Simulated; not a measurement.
# Quasiparticle gap of MoTe2/MoTe2 (multilayer of trigonal-prismatic sheets), part 2 of 2

Aim: the quasiparticle gap of MoTe2/MoTe2 (multilayer of trigonal-prismatic sheets), starting from HSE06.

HSE06, then G0W0 on it, plane waves, PAW. Known limits of the many-body steps: not at the basis limit; coarse mesh for a sheet; no spin-orbit coupling.

So far. Step 2 (The starting point: HSE06): The gap is indirect, with the least direct gap 0.67 eV higher.

In doubt: masses and optical values from hybrid runs of this build are listed as unsure, which bears on the screening that GW takes from such a start.

## 3. G0W0 on the 9×9×1 mesh

G0W0 replaces the xc potential by the self-energy, built once from these orbitals. Only a window of levels is corrected, while the sums run over the empty bands that the input names.

This step: G0W0 on HSE06, plane waves, PAW.

The input, input.yaml:

```yaml
crystal:
  lattice:
    - [3.4387698212, 0.0, 0.0]
    - [-1.7193849106, 2.9780620229, 0.0]
    - [0.0, 0.0, 43.8]
  atoms:
    - { symbol: Mo, position: [0.3333333333, 0.6666666667, 0.4238334462] }
    - { symbol: Te, position: [0.6666666667, 0.3333333333, 0.4653560059] }
    - { symbol: Te, position: [0.6666666667, 0.3333333333, 0.3824001195] }
    - { symbol: Mo, position: [0.6666666667, 0.3333333333, 0.5761665538] }
    - { symbol: Te, position: [0.3333333333, 0.6666666667, 0.6175998805] }
    - { symbol: Te, position: [0.3333333333, 0.6666666667, 0.5346439941] }
  periodic: [true, true, false]
kpoints:
  mp_grid: { grid: [9, 9, 1] }
hamiltonian:
  xc: hse06
scf:
  occupations: { method: fixed }
gw:
  n_empty_bands: 277
  ecut_chi: 42
  qp_bands: [v2, c2]
  qp_kpoints: band_edges
  screening: { model: contour_deformation }
```

The run is started by

```
> dft run input.yaml --threads 3 --pin off --max-ram 92160MiB --backend cuda --events-out ev --progress --plain --runs-dir out --devices 1 --max-vram 13GiB
```

Numbers of over 12 decimals in the logs are rounded to 6 here.

Output:

```text
GPUs: using 1 of 1 available (devices: 1).
[...]
GPU FFT provider: cuFFT
GPU libraries: cuBLAS 13.8.2, cuFFT 12.4.0, cuSOLVER 12.3.4
Crystal: 6 atoms, lattice volume = 448.550 Å³
Basis set: ecut = 420 eV, 8715 PW (Γ)
Bands: 56, of which v1, the nominal top of the filled ones, is band 46 counted from 1 (45 counted from 0)
Symmetry: 12 space group operations
[...]
k-points: 12 of 81
[...]
GPU buffer pool allocated for 172800 grid points (all kernels)
[...]
SCF iter   1: F=—  HF=-37833.142959 eV  |F-HF|=—  |Δ(HF+E_count)|=         —  Δρ=2.93e-3  dr2=1.17e-1  ethr=1.77e-3  ⟨swp⟩=13.4  Hψ=3064  notcnv=0
[...]
SCF iter   6: F=-37833.151800 eV  HF=-37833.151812 eV  |F-HF|=1.23e-5  |Δ(HF+E_count)|=   1.39e-4  Δρ=1.07e-4  dr2=4.82e-5  ethr=1.15e-6  ⟨swp⟩=4.2  Hψ=1579  notcnv=0  defer=11
SCF 1 stopped early in 6 iterations: F = -37833.151800 eV  dr2 = 4.82e-5
[...]
GPU FFT provider: cuFFT
GPU libraries: cuBLAS 13.8.2, cuFFT 12.4.0, cuSOLVER 12.3.4
[...]
GPU buffer pool allocated for 172800 grid points (all kernels)
[...]
Frozen-core exchange: fock
SCF iter   1: F=—  HF=-37855.007553 eV  |F-HF|=—  |Δ(HF+E_count)|=         —  Δρ=5.83e-3  dr2=3.42e-1  ethr=5.23e-7  ⟨swp⟩=11.8  Hψ=3711  notcnv=0
[...]
SCF iter   8: F=-37854.966767 eV  HF=-37854.966767 eV  |F-HF|=1.09e-7  |Δ(HF+E_count)|=   9.78e-6  Δρ=5.97e-6  dr2=1.00e-6  ethr=1.01e-8  ⟨swp⟩=3.8  Hψ=1866  notcnv=0
SCF 2 stopped early in 8 iterations: F = -37854.966767 eV  dr2 = 1.00e-6
hybrid outer 1: dexx = +1.659e-2 eV, tail = 2.17e-4 eV
GPU FFT provider: cuFFT
GPU libraries: cuBLAS 13.8.2, cuFFT 12.4.0, cuSOLVER 12.3.4
GPU buffer pool allocated for 172800 grid points (all kernels)
[...]
Frozen-core exchange: fock
SCF iter   1: F=—  HF=-37854.966994 eV  |F-HF|=—  |Δ(HF+E_count)|=         —  Δρ=3.79e-5  dr2=1.50e-5  ethr=1.18e-6  ⟨swp⟩=2.6  Hψ=1497  notcnv=0
[...]
SCF iter   4: F=-37854.966994 eV  HF=-37854.966994 eV  |F-HF|=2.40e-10  |Δ(HF+E_count)|=   2.21e-8  Δρ=1.43e-6  dr2=5.56e-9  ethr=1.43e-10  ⟨swp⟩=3.7  Hψ=1730  notcnv=0
SCF 3 converged in 4 iterations: F = -37854.966994 eV  dr2 = 5.56e-9
[...]
NSCF: frozen V_eff on 12 k-points
Exchange-term sweep: 0 of 12 (spin, k) points
Exchange-term sweep: 1 of 12 (spin, k) points
Exchange-term sweep: 2 of 12 (spin, k) points
Exchange-term sweep: 3 of 12 (spin, k) points
Exchange-term sweep: 4 of 12 (spin, k) points
Exchange-term sweep: 5 of 12 (spin, k) points
Exchange-term sweep: 6 of 12 (spin, k) points
Exchange-term sweep: 7 of 12 (spin, k) points
Exchange-term sweep: 8 of 12 (spin, k) points
Exchange-term sweep: 9 of 12 (spin, k) points
Exchange-term sweep: 10 of 12 (spin, k) points
Exchange-term sweep: 11 of 12 (spin, k) points
Exchange-term sweep: 12 of 12 (spin, k) points
G₀W₀ screening: q 1/12
[... further progress lines ...]
[...]
Free energy (F): -37854.966994 eV
Frozen-core exchange: fock
[...]
Internal energy: -37854.966994 eV  (E = F + TS)
E sigma→0 (E₀):  -37854.966994 eV
Fermi energy:    -4.832372 eV
[...]
--- Band table (eV; the first three rows and the last of 12) ---
  k-point 0: bands = [... 42 lower, -6.0505, -6.0110, -6.0110, -4.8324, -1.2595, -1.2595, -1.0555, -1.0555]
  k-point 1: bands = [... 42 lower, -6.2036, -6.0046, -5.9730, -4.9898, -1.8866, -1.8031, -1.7736, -1.6483]
  k-point 2: bands = [... 42 lower, -6.3115, -6.2837, -6.1700, -5.8391, -3.0159, -2.7684, -2.2826, -2.2741]
  k-point 11: bands = [... 42 lower, -7.2696, -7.2696, -5.2983, -5.0509, -3.3284, -3.3284, -3.3129, -2.5018]
  the weakly bound empty levels are not read free of the cell's end (exact_exchange)
  guard bands above this table: 6 of the run's 56 bands. The solve was not asked for them (output.publish_guard_bands: true or output.eigenvalues: true publishes all)
--- G₀W₀: contour deformation, 7 samples at zero and on the imaginary axis and 2 off it, 81 q-points, 277 empty bands' worth ---
  eigenvalues of the whole cell's RPA ε∞ on this k-mesh (on a slab, of 1 + 4πα/V) = 1.2754, 5.5564, 5.5564; static W/v taken at q = 0 is 0.342928
  gw.qp_kpoints: band_edges: 10 of 12 stored k-points solved, in 1 pass; an edge of the gap read off the rows below is read off those points alone
    valence top: of the k-points left out ik 5 came nearest to being solved in a further pass, in band 46 (counted from 1, as in the quasiparticle table): it holds the edge there only if its correction is more favourable than any solved in that band by at least 0.540 eV; those differ by 0.142 eV
    conduction bottom: of the k-points left out ik 2 came nearest to being solved in a further pass, in band 47 (counted from 1, as in the quasiparticle table): it holds the edge there only if its correction is more favourable than any solved in that band by at least 0.630 eV; those differ by 0.169 eV
    ik  band        ε_KS         Σx   Σc(E_QP)       V_xc       Z   E_QP_lin       E_QP  E_QP is
     0    45     -6.0110   -19.8227     1.2739   -19.2546  0.7538    -5.3128    -5.3051  root
     0    46     -4.8324   -18.0588     0.8292   -17.7547  0.7676    -4.3107    -4.3073  root
     0    47     -1.2595   -12.5709    -3.3628   -16.5290  0.7553    -0.6543    -0.6643  root
     0    48     -1.2595   -12.5709    -3.3628   -16.5290  0.7553    -0.6543    -0.6643  root
     1    45     -5.9730   -17.9289     1.3143   -17.1209  0.7557    -5.4713    -5.4667  root
     1    46     -4.9898   -17.7940     0.9659   -17.3361  0.7716    -4.4853    -4.4819  root
     1    47     -1.8866   -12.8119    -3.3628   -16.7815  0.7601    -1.2688    -1.2798  root
     1    48     -1.8031   -12.3800    -3.3548   -16.3328  0.7553    -1.1944    -1.2051  root
     3    45     -5.8350   -17.9079     1.4131   -17.0272  0.7591    -5.3076    -5.3026  root
     3    46     -5.6767   -18.1682     1.3109   -17.4164  0.7591    -5.1228    -5.1177  root
     3    47     -3.2446   -13.6684    -3.3517   -17.6590  0.7510    -2.5963    -2.6057  root
     3    48     -2.8987   -13.4604    -3.4690   -17.5500  0.7475    -2.2676    -2.2782  root
     4    45     -5.5252   -16.8015     1.3275   -15.9063  0.7740    -5.0959    -5.0929  root
     4    46     -5.2430   -17.1159     1.2133   -16.3726  0.7755    -4.7762    -4.7730  root
     4    47     -3.0109   -15.7912    -3.4659   -20.0215  0.7354    -2.2308    -2.2464  root
     4    48     -2.9241   -15.5818    -3.4927   -19.8232  0.7358    -2.1598    -2.1754  root
     6    45     -5.8745   -18.6997     1.3184   -17.9865  0.7444    -5.2760    -5.2693  root
     6    46     -5.7251   -18.7669     1.2669   -18.1117  0.7489    -5.1197    -5.1134  root
     6    47     -3.5785   -13.1276    -2.9690   -16.7161  0.7625    -2.9516    -2.9591  root
     6    48     -3.0860   -13.0950    -3.1876   -16.9044  0.7568    -2.4550    -2.4642  root
     7    45     -5.6169   -17.6216     1.1396   -16.9891  0.7548    -5.1140    -5.1097  root
     7    46     -5.4432   -17.8201     1.1123   -17.2358  0.7582    -4.9196    -4.9152  root
     7    47     -3.4190   -13.9307    -3.1842   -17.7750  0.7528    -2.7496    -2.7589  root
     7    48     -2.9598   -14.1291    -3.3365   -18.1302  0.7464    -2.2835    -2.2953  root
     8    45     -5.5206   -16.8654     1.0483   -16.2524  0.7597    -5.0884    -5.0853  root
     8    46     -5.2673   -17.3707     0.9789   -16.8802  0.7616    -4.7824    -4.7789  root
     8    47     -3.0333   -15.4056    -3.4914   -19.6318  0.7370    -2.2842    -2.2984  root
     8    48     -2.9138   -15.4818    -3.5585   -19.7716  0.7344    -2.1673    -2.1826  root
     9    45     -5.6851   -18.2300     1.0961   -17.7005  0.7447    -5.1240    -5.1185  root
     9    46     -5.5152   -18.3660     1.0594   -17.8854  0.7485    -4.9416    -4.9363  root
     9    47     -3.6846   -13.4620    -2.9678   -17.0640  0.7603    -3.0429    -3.0506  root
     9    48     -3.0456   -13.2775    -3.2134   -17.1114  0.7542    -2.4161    -2.4252  root
    10    45     -5.4916   -17.5634     0.8651   -17.2019  0.7478    -4.9920    -4.9880  root
    10    46     -5.2639   -17.9807     0.7750   -17.7506  0.7492    -4.7232    -4.7190  root
    10    47     -3.2794   -14.4514    -3.2736   -18.4089  0.7480    -2.5850    -2.5956  root
    10    48     -3.0042   -15.0875    -3.5018   -19.2969  0.7380    -2.2830    -2.2966  root
    11    45     -5.2983   -17.6322     0.6936   -17.4466  0.7473    -4.7941    -4.7904  root
    11    46     -5.0509   -18.1221     0.5845   -18.0948  0.7477    -4.4976    -4.4937  root
    11    47     -3.3284   -15.1783    -3.3443   -19.2505  0.7421    -2.5884    -2.6005  root
    11    48     -3.3284   -15.1783    -3.3443   -19.2505  0.7421    -2.5884    -2.6005  root
```

Run time: 7.2 min. Hardware: 1 × NVIDIA H100 80GB HBM3 (shared by 6 runs) with 3 threads of AMD EPYC 7R13 (Zen 3), shared host; peak memory 6.6 GiB.

This step gave:

```
bands summed                                 : 323
plane waves in the screening matrix          : 257
q-points in the mesh                         : 81
G0W0 gap on the mesh                         : 1.257 eV
k of the valence top                         : 0, 0, 0
k of the conduction bottom                   : 0.2222, 0.2222, 0
starting gap on the mesh                     : 1.148 eV
Z at the valence top                         : 0.7676
Z at the conduction bottom                   : 0.7603
least direct G0W0 gap on the computed points : 1.886 eV
```

The gap on the mesh goes from 1.15 eV to 1.26 eV, a correction of +0.11 eV. Between the two edge states, bare exchange in place of the xc potential would open the gap by 3.91 eV, and correlation takes back 3.80 eV. The start differs from the 1.05 eV found before because this mesh misses an edge.

Limits: finite bands, cutoff and mesh; coarse mesh for a sheet; no spin-orbit coupling. v1 is the top filled band, c1 the lowest empty one. Levels before and after the correction, in eV, zero at the valence-band top of each column:

```csv
,conduction bottom,valence top
HSE06,1.15,0.00
G0W0,1.26,0.00
```

```csv
,level,occupation,energy (eV)
HSE06,Γ v2,2,-1.179
HSE06,Γ v1,2,0.000
HSE06,Γ c1-c2,0,3.573
HSE06,(0.222 0.222 0) v2,2,-0.853
HSE06,(0.222 0.222 0) v1,2,-0.683
HSE06,(0.222 0.222 0) c1,0,1.148
HSE06,(0.222 0.222 0) c2,0,1.787
G0W0,Γ v2,2,-0.998
G0W0,Γ v1,2,0.000
G0W0,Γ c1-c2,0,3.643
G0W0,(0.222 0.222 0) v2,2,-0.811
G0W0,(0.222 0.222 0) v1,2,-0.629
G0W0,(0.222 0.222 0) c1,0,1.257
G0W0,(0.222 0.222 0) c2,0,1.882
```

The parts of the quasiparticle energy at the two band edges (eV; QP = start + Σx + Σc − Vxc):

```
 run               edge  start      Σx     Σc     Vxc     Z     QP
G0W0        valence top  -4.83  -18.06   0.83  -17.75  0.77  -4.31
G0W0  conduction bottom  -3.68  -13.46  -2.97  -17.06  0.76  -3.05
```

For a hybrid start, Vxc holds its share of exact exchange.

The mesh misses an edge: the HSE06 gap is 1.15 eV on it and 1.05 eV over the chosen points and its own mesh together. Taking the shift of +0.11 eV as rigid gives 1.16 eV for the zone.

## 4. Outcome

| Quantity | Value |
| --- | --- |
| HSE06 gap | 1.05 eV, indirect |
| G0W0 gap on the mesh | 1.26 eV, from k = Γ to k = (0.222, 0.222, 0.000) |
| G0W0 gap over the zone (rigid shift) | 1.16 eV |
| GW settings | 9×9×1 mesh, 277 empty bands, screening to 42 eV |
| known limits | not at the basis limit; coarse mesh for a sheet; no spin-orbit coupling |

What this shows: G0W0 changes the gap by +0.11 eV, from 1.15 eV to 1.26 eV on the mesh: the valence edge shifts by +0.53 eV and the conduction edge by +0.63 eV on the run's own scale; in a sheet such absolute shifts are far from their band limit. Z is 0.77 and 0.76 at the edges, as usual for well-defined quasiparticles. The GW step took 7.2 min, about 9.6 times the 45 s of the HSE06 step. Bands and cutoff are finite, so the gap is not at the basis limit. The miss can reach some tenths of an eV and take either sign; the mesh is an error of its own. The mesh in the plane is coarse for a sheet; gap and any exciton binding can still move on denser ones. The many-body steps are scalar-relativistic: spin-orbit coupling is not in them.

[Paths, hosts, dates, memory and timing lines, banners, echoed tables and standing remarks are left out of the program output.]

[Logs are printed without paths, hosts, clocks, repeated set-up lines and the standing remarks that a program may print on its own settings, such as how far it seeks lower states.]

[Runs of the session that timed out or met a known fault of the program may be left out.]

[Cells called generated may have been cut or substituted from an entry of the Crystallography Open Database or the Materials Project.]

[Hosts, paths, dates, database ids (printed as entryN), source tags and the programs' standing remarks are cut or masked in the printed files.]
